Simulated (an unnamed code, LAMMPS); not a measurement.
# Elastic response of a frame of amorphous poly(vinyl chloride) (as short chains C18Cl8H30) from 500 K (112 atoms), part 2 of 4

Aim: relax a frame of amorphous poly(vinyl chloride) (as short chains C18Cl8H30) from 500 K (112 atoms), then change its volume and shape to read moduli from the stress.

unnamed code; Kohn-Sham DFT, PBE+D3(BJ), PAW (set soft_2), plane waves.

The cell: 36 C, 16 Cl and 60 H. The network of contacts between molecules at the start is that of the classical potential that made the cell. Only the Γ point is sampled.

So far. Step 2 (Single point at the start): The r.m.s. force at the start is 0.99 eV/Å.

## (3) Cell and atoms relaxed

The cell is relaxed with the atoms, since the starting lattice needn't suit this functional.

The input, input.yaml:

```yaml
crystal:
  lattice:
    - [11.2328, 0.0, 0.0]
    - [0.0, 11.2328, 0.0]
    - [0.0, 0.0, 11.2328]
  atoms:
    [... the 112 atom lines of step 2 ...]
kpoints:
  mp_grid: { grid: [1, 1, 1] }
hamiltonian:
  xc: pbe
  dispersion: d3bj
scf:
  occupations: { method: fermi_dirac, width: 0.05 }
output:
  forces: true
relax:
  f_tol: 0.05
  max_steps: 150
  cell: {}
```

The run is started by

```bash
$ dft run input.yaml --threads 4 --pin off --max-ram 8192MiB --backend cpu --events-out ev --progress --plain --runs-dir out
```

Numbers of over 12 decimals in the logs are rounded to 6 here.

Output:

```text
[...]
Crystal: 112 atoms, lattice volume = 1417.307 Å³
Basis set: ecut = 420 eV, 27633 PW (Γ), exchange–correlation on 160×160×160 points (8 copies of the dense FFT grid, shifted against one another)
Bands: 270, of which v1, the nominal top of the filled ones, is band 158 counted from 1 (157 counted from 0)
Symmetry: 1 space group operations
[...]
k-points: 1
[...]
SCF iter   1: F=—  HF=-27280.338168 eV  |F-HF|=—  |Δ(HF+E_count)|=         —  Δρ=3.61e-3  dr2=2.94e-1  ethr=1.77e-3  ⟨swp⟩=6.0  Hψ=1214  notcnv=0  defer=36
[...]
SCF iter   8: F=—  HF=-27280.290954 eV  |F-HF|=—  |Δ(HF+E_count)|=   2.92e-7  Δρ=2.38e-6  dr2=1.12e-7  ethr=3.16e-11  ⟨swp⟩=5.0  Hψ=740  notcnv=0
SCF iter   9: F=-27280.290954 eV  HF=-27280.290954 eV  |F-HF|=8.58e-9  |Δ(HF+E_count)|=   8.61e-9  Δρ=8.37e-7  dr2=1.44e-8  ethr=3.16e-11  ⟨swp⟩=4.0  Hψ=677  notcnv=0
SCF 1 converged in 9 iterations: F = -27280.290954 eV  dr2 = 1.44e-8
[...]
relax step   1: F+E_penalty+E_count = -27280.29095441 eV  Δ(F+E_penalty+E_count) = +0.000e0 eV  max|allowed force component| = 4.342e0 eV/Å  Δτ_max = 0.0000 Å  P = +1.142 GPa  Ω = 1417.307 Å³  (9 SCF iters, dr2 threshold 1.00e-7 eV, accepted)
[... from here on, the SCF cycles and remarks between the steps are left out ...]
relax step   2: F+E_penalty+E_count = -27285.11604628 eV  Δ(F+E_penalty+E_count) = -4.825e0 eV  max|allowed force component| = 1.340e0 eV/Å  Δτ_max = 0.1949 Å  P = -0.165 GPa  Ω = 1432.842 Å³  energy of the carried Pulay correction = -2.309e-2 eV  (7 SCF iters, dr2 threshold 1.12e-5 eV, accepted)
relax step   3: F+E_penalty+E_count = -27286.02621508 eV  Δ(F+E_penalty+E_count) = -9.102e-1 eV  max|allowed force component| = 7.460e-1 eV/Å  Δτ_max = 0.1924 Å  P = -0.367 GPa  Ω = 1435.383 Å³  energy of the carried Pulay correction = -2.684e-2 eV  (7 SCF iters, dr2 threshold 1.12e-5 eV, accepted)
relax step   4: F+E_penalty+E_count = -27286.38483160 eV  Δ(F+E_penalty+E_count) = -3.586e-1 eV  max|allowed force component| = 2.897e-1 eV/Å  Δτ_max = 0.2000 Å  P = -0.120 GPa  Ω = 1394.060 Å³  energy of the carried Pulay correction = +3.503e-2 eV  (7 SCF iters, dr2 threshold 1.12e-5 eV, accepted)
relax step   5: F+E_penalty+E_count = -27286.54334026 eV  Δ(F+E_penalty+E_count) = -1.585e-1 eV  max|allowed force component| = 4.977e-1 eV/Å  Δτ_max = 0.1923 Å  P = -0.204 GPa  Ω = 1382.887 Å³  energy of the carried Pulay correction = +5.207e-2 eV  (7 SCF iters, dr2 threshold 5.24e-6 eV, accepted)
relax step   6: F+E_penalty+E_count = -27286.65067575 eV  Δ(F+E_penalty+E_count) = -1.073e-1 eV  max|allowed force component| = 4.980e-1 eV/Å  Δτ_max = 0.1942 Å  P = -0.163 GPa  Ω = 1379.397 Å³  energy of the carried Pulay correction = +5.742e-2 eV  (6 SCF iters, dr2 threshold 1.12e-5 eV, accepted)
relax step   7: F+E_penalty+E_count = -27286.75558766 eV  Δ(F+E_penalty+E_count) = -1.049e-1 eV  max|allowed force component| = 2.036e-1 eV/Å  Δτ_max = 0.1769 Å  P = -0.057 GPa  Ω = 1373.014 Å³  energy of the carried Pulay correction = +6.724e-2 eV  (7 SCF iters, dr2 threshold 1.12e-5 eV, accepted)
relax step   8: F+E_penalty+E_count = -27286.75172760 eV  Δ(F+E_penalty+E_count) = +3.860e-3 eV  max|allowed force component| = 9.952e-1 eV/Å  Δτ_max = 0.1926 Å  P = -0.395 GPa  Ω = 1356.186 Å³  energy of the carried Pulay correction = +9.335e-2 eV  (7 SCF iters, dr2 threshold 2.59e-6 eV, rejected (line search))
relax step   9: F+E_penalty+E_count = -27286.80268663 eV  Δ(F+E_penalty+E_count) = -4.710e-2 eV  max|allowed force component| = 1.022e-1 eV/Å  Δτ_max = 0.0963 Å  P = +0.004 GPa  Ω = 1364.277 Å³  energy of the carried Pulay correction = +8.076e-2 eV  (10 SCF iters, accepted)
relax step  10: F+E_penalty+E_count = -27286.83411268 eV  Δ(F+E_penalty+E_count) = -3.143e-2 eV  max|allowed force component| = 1.939e-1 eV/Å  Δτ_max = 0.0970 Å  P = -0.027 GPa  Ω = 1360.174 Å³  energy of the carried Pulay correction = +8.714e-2 eV  (7 SCF iters, dr2 threshold 6.52e-7 eV, accepted)
relax step  11: F+E_penalty+E_count = -27286.87472424 eV  Δ(F+E_penalty+E_count) = -4.061e-2 eV  max|allowed force component| = 1.944e-1 eV/Å  Δτ_max = 0.1463 Å  P = -0.143 GPa  Ω = 1353.105 Å³  energy of the carried Pulay correction = +9.817e-2 eV  (7 SCF iters, dr2 threshold 2.35e-6 eV, accepted)
relax step  12: F+E_penalty+E_count = -27286.90386563 eV  Δ(F+E_penalty+E_count) = -2.914e-2 eV  max|allowed force component| = 1.148e-1 eV/Å  Δτ_max = 0.1296 Å  P = -0.143 GPa  Ω = 1349.283 Å³  energy of the carried Pulay correction = +1.042e-1 eV  (7 SCF iters, dr2 threshold 2.36e-6 eV, accepted)
relax step  13: F+E_penalty+E_count = -27286.94317029 eV  Δ(F+E_penalty+E_count) = -3.930e-2 eV  max|allowed force component| = 1.658e-1 eV/Å  Δτ_max = 0.1939 Å  P = -0.188 GPa  Ω = 1344.687 Å³  energy of the carried Pulay correction = +1.114e-1 eV  (8 SCF iters, dr2 threshold 8.23e-7 eV, accepted)
[...]
relax step  25: F+E_penalty+E_count = -27287.19589510 eV  Δ(F+E_penalty+E_count) = -2.717e-2 eV  max|allowed force component| = 7.482e-2 eV/Å  Δτ_max = 0.1961 Å  P = +0.015 GPa  Ω = 1312.046 Å³  energy of the carried Pulay correction = +1.634e-1 eV  (8 SCF iters, dr2 threshold 1.80e-7 eV, accepted)
relax step  26: F+E_penalty+E_count = -27287.21010515 eV  Δ(F+E_penalty+E_count) = -1.421e-2 eV  max|allowed force component| = 8.654e-2 eV/Å  Δτ_max = 0.1945 Å  P = -0.146 GPa  Ω = 1306.484 Å³  energy of the carried Pulay correction = +1.724e-1 eV  (8 SCF iters, dr2 threshold 3.50e-7 eV, accepted)
relax step  27: F+E_penalty+E_count = -27287.17908359 eV  Δ(F+E_penalty+E_count) = +3.102e-2 eV  max|allowed force component| = 2.177e-1 eV/Å  Δτ_max = 0.1665 Å  P = +0.289 GPa  Ω = 1309.207 Å³  energy of the carried Pulay correction = +1.680e-1 eV  (8 SCF iters, dr2 threshold 4.68e-7 eV, rejected (line search))
relax step  28: F+E_penalty+E_count = -27287.21765956 eV  Δ(F+E_penalty+E_count) = -7.554e-3 eV  max|allowed force component| = 5.158e-2 eV/Å  Δτ_max = 0.0821 Å  P = +0.008 GPa  Ω = 1308.066 Å³  energy of the carried Pulay correction = +1.698e-1 eV  (10 SCF iters, accepted)
relax step  29: F+E_penalty+E_count = -27287.22142836 eV  Δ(F+E_penalty+E_count) = -3.769e-3 eV  max|allowed force component| = 2.307e-2 eV/Å  Δτ_max = 0.0384 Å  P = +0.036 GPa  Ω = 1308.216 Å³  energy of the carried Pulay correction = +1.696e-1 eV  (7 SCF iters, dr2 threshold 1.66e-7 eV, accepted)
relax step  30: F+E_penalty+E_count = -27287.22641567 eV  Δ(F+E_penalty+E_count) = -4.987e-3 eV  max|allowed force component| = 2.433e-2 eV/Å  Δτ_max = 0.0630 Å  P = +0.010 GPa  Ω = 1307.132 Å³  energy of the carried Pulay correction = +1.713e-1 eV  (9 SCF iters, dr2 threshold 8.58e-9 eV, accepted)
relax step  31: F+E_penalty+E_count = -27287.23108632 eV  Δ(F+E_penalty+E_count) = -4.671e-3 eV  max|allowed force component| = 2.940e-2 eV/Å  Δτ_max = 0.0962 Å  P = -0.033 GPa  Ω = 1306.168 Å³  energy of the carried Pulay correction = +1.729e-1 eV  (10 SCF iters, accepted)
relax step  32: F+E_penalty+E_count = -27287.23311680 eV  Δ(F+E_penalty+E_count) = -2.030e-3 eV  max|allowed force component| = 2.584e-2 eV/Å  Δτ_max = 0.0465 Å  P = -0.045 GPa  Ω = 1306.169 Å³  energy of the carried Pulay correction = +1.729e-1 eV  (8 SCF iters, dr2 threshold 6.28e-9 eV, accepted)
relax step  33: F+E_penalty+E_count = -27287.23536630 eV  Δ(F+E_penalty+E_count) = -2.250e-3 eV  max|allowed force component| = 2.629e-2 eV/Å  Δτ_max = 0.0655 Å  P = -0.032 GPa  Ω = 1306.400 Å³  energy of the carried Pulay correction = +1.725e-1 eV  (9 SCF iters, dr2 threshold 9.67e-9 eV, accepted)
relax step  34: F+E_penalty+E_count = -27287.23822811 eV  Δ(F+E_penalty+E_count) = -2.862e-3 eV  max|allowed force component| = 2.013e-2 eV/Å  Δτ_max = 0.0637 Å  P = -0.026 GPa  Ω = 1305.761 Å³  energy of the carried Pulay correction = +1.735e-1 eV  (10 SCF iters, accepted)
relax step  35: F+E_penalty+E_count = -27287.16809932 eV  Δ(F+E_penalty+E_count) = +7.013e-2 eV  max|allowed force component| = 2.401e-2 eV/Å  Δτ_max = 0.0000 Å  P = -0.101 GPa  Ω = 1305.761 Å³  stress off target by 2.12e-1 GPa  SCF on the basis re-selected at this cell (its energy is not comparable with the rows above)  (6 SCF iters)
relax step  36: F+E_penalty+E_count = -27287.20851429 eV  Δ(F+E_penalty+E_count) = -4.041e-2 eV  max|allowed force component| = 6.777e-2 eV/Å  Δτ_max = 0.1867 Å  P = -0.071 GPa  Ω = 1287.134 Å³  energy of the carried Pulay correction = +2.882e-2 eV  (9 SCF iters, dr2 threshold 1.13e-7 eV, accepted)
relax step  37: F+E_penalty+E_count = -27287.21746378 eV  Δ(F+E_penalty+E_count) = -8.949e-3 eV  max|allowed force component| = 7.864e-2 eV/Å  Δτ_max = 0.0632 Å  P = +0.169 GPa  Ω = 1283.143 Å³  energy of the carried Pulay correction = +3.488e-2 eV  (7 SCF iters, dr2 threshold 2.87e-7 eV, accepted)
relax step  38: F+E_penalty+E_count = -27287.21644304 eV  Δ(F+E_penalty+E_count) = +1.021e-3 eV  max|allowed force component| = 2.520e-2 eV/Å  Δτ_max = 0.0463 Å  P = +0.032 GPa  Ω = 1287.816 Å³  energy of the carried Pulay correction = +2.765e-2 eV  (7 SCF iters, dr2 threshold 3.87e-7 eV, accepted)
relax step  39: F+E_penalty+E_count = -27287.19314372 eV  Δ(F+E_penalty+E_count) = +2.330e-2 eV  max|allowed force component| = 2.523e-2 eV/Å  Δτ_max = 0.0000 Å  P = +0.016 GPa  Ω = 1287.816 Å³  stress off target by 4.51e-2 GPa  SCF on the basis re-selected at this cell (its energy is not comparable with the rows above)  (5 SCF iters)
[...]
SCF converged after 5 iterations
Free energy (F): -27287.193144 eV
[...]
Internal energy: -27287.193144 eV  (E = F + TS)
E sigma→0 (E₀):  -27287.193144 eV
Fermi energy:    2.315248 eV
[...]
Σ components = -27287.193144   (vs F -27287.193144, Δ=0.00e0)
--- Forces (eV/Å), atoms counted from 1 ---
  atom   1  C      0.00463912    -0.02121275     0.00204250
  atom   2  C      0.00702586     0.00592865    -0.00325139
  atom   3  C      0.00657365     0.00249019     0.00392642
  atom   4  Cl    -0.00240452     0.00332767    -0.00262025
[...]
atom 112  H      0.00380897     0.00135084     0.00101708
  max |Σ_I F_I| component: 7.67e-6 eV/Å
--- Stress (GPa, compression-positive) ---
       -0.000664       0.000042       0.031789
        0.000043       0.041344      -0.007586
        0.031789      -0.007587       0.007991
  P = ⅓ Tr σ = 0.0162 GPa (0.162 kbar)
--- Relaxed structure (37 steps of the walk, 34 accepted, 2 SCFs on fresh bases) ---
  F+E_penalty+E_count = -27287.19314372 eV   max|allowed force component| = 2.523e-2 eV/Å   (the final SCF, on the basis selected at the relaxed cell)
  cell:  # Å, volume = 1287.8161 Å³
    - [10.976835, -0.097289, 0.636071]
    - [-0.097289, 11.426721, -0.151481]
    - [0.636071, -0.151481, 10.306767]
  atoms:
    - { symbol: C, position: [0.842674, 0.151505, 0.209359] }
    - { symbol: C, position: [-0.058432, 0.226778, 0.134886] }
    - { symbol: C, position: [0.893417, 0.336608, 0.079912] }
    - { symbol: Cl, position: [0.828114, 0.433818, 0.214329] }
[...]
- { symbol: H, position: [0.219826, 0.042918, 0.671083] }
```

Wall time 2.7 min (4 threads of Intel Xeon 6975P-C (Granite Rapids), shared host); peak memory 1.6 GiB.

The relaxation converged after 37 steps, with a largest force component of 0.025 eV/Å.

(Continued in part 3 of 4.)

[Logs are printed without paths, hosts, clocks, repeated set-up lines and the standing remarks that a program may print on its own settings, such as how far it seeks lower states.]

[Hosts, paths, dates, database ids (printed as entryN), source tags and the programs' standing remarks are cut or masked in the printed files.]
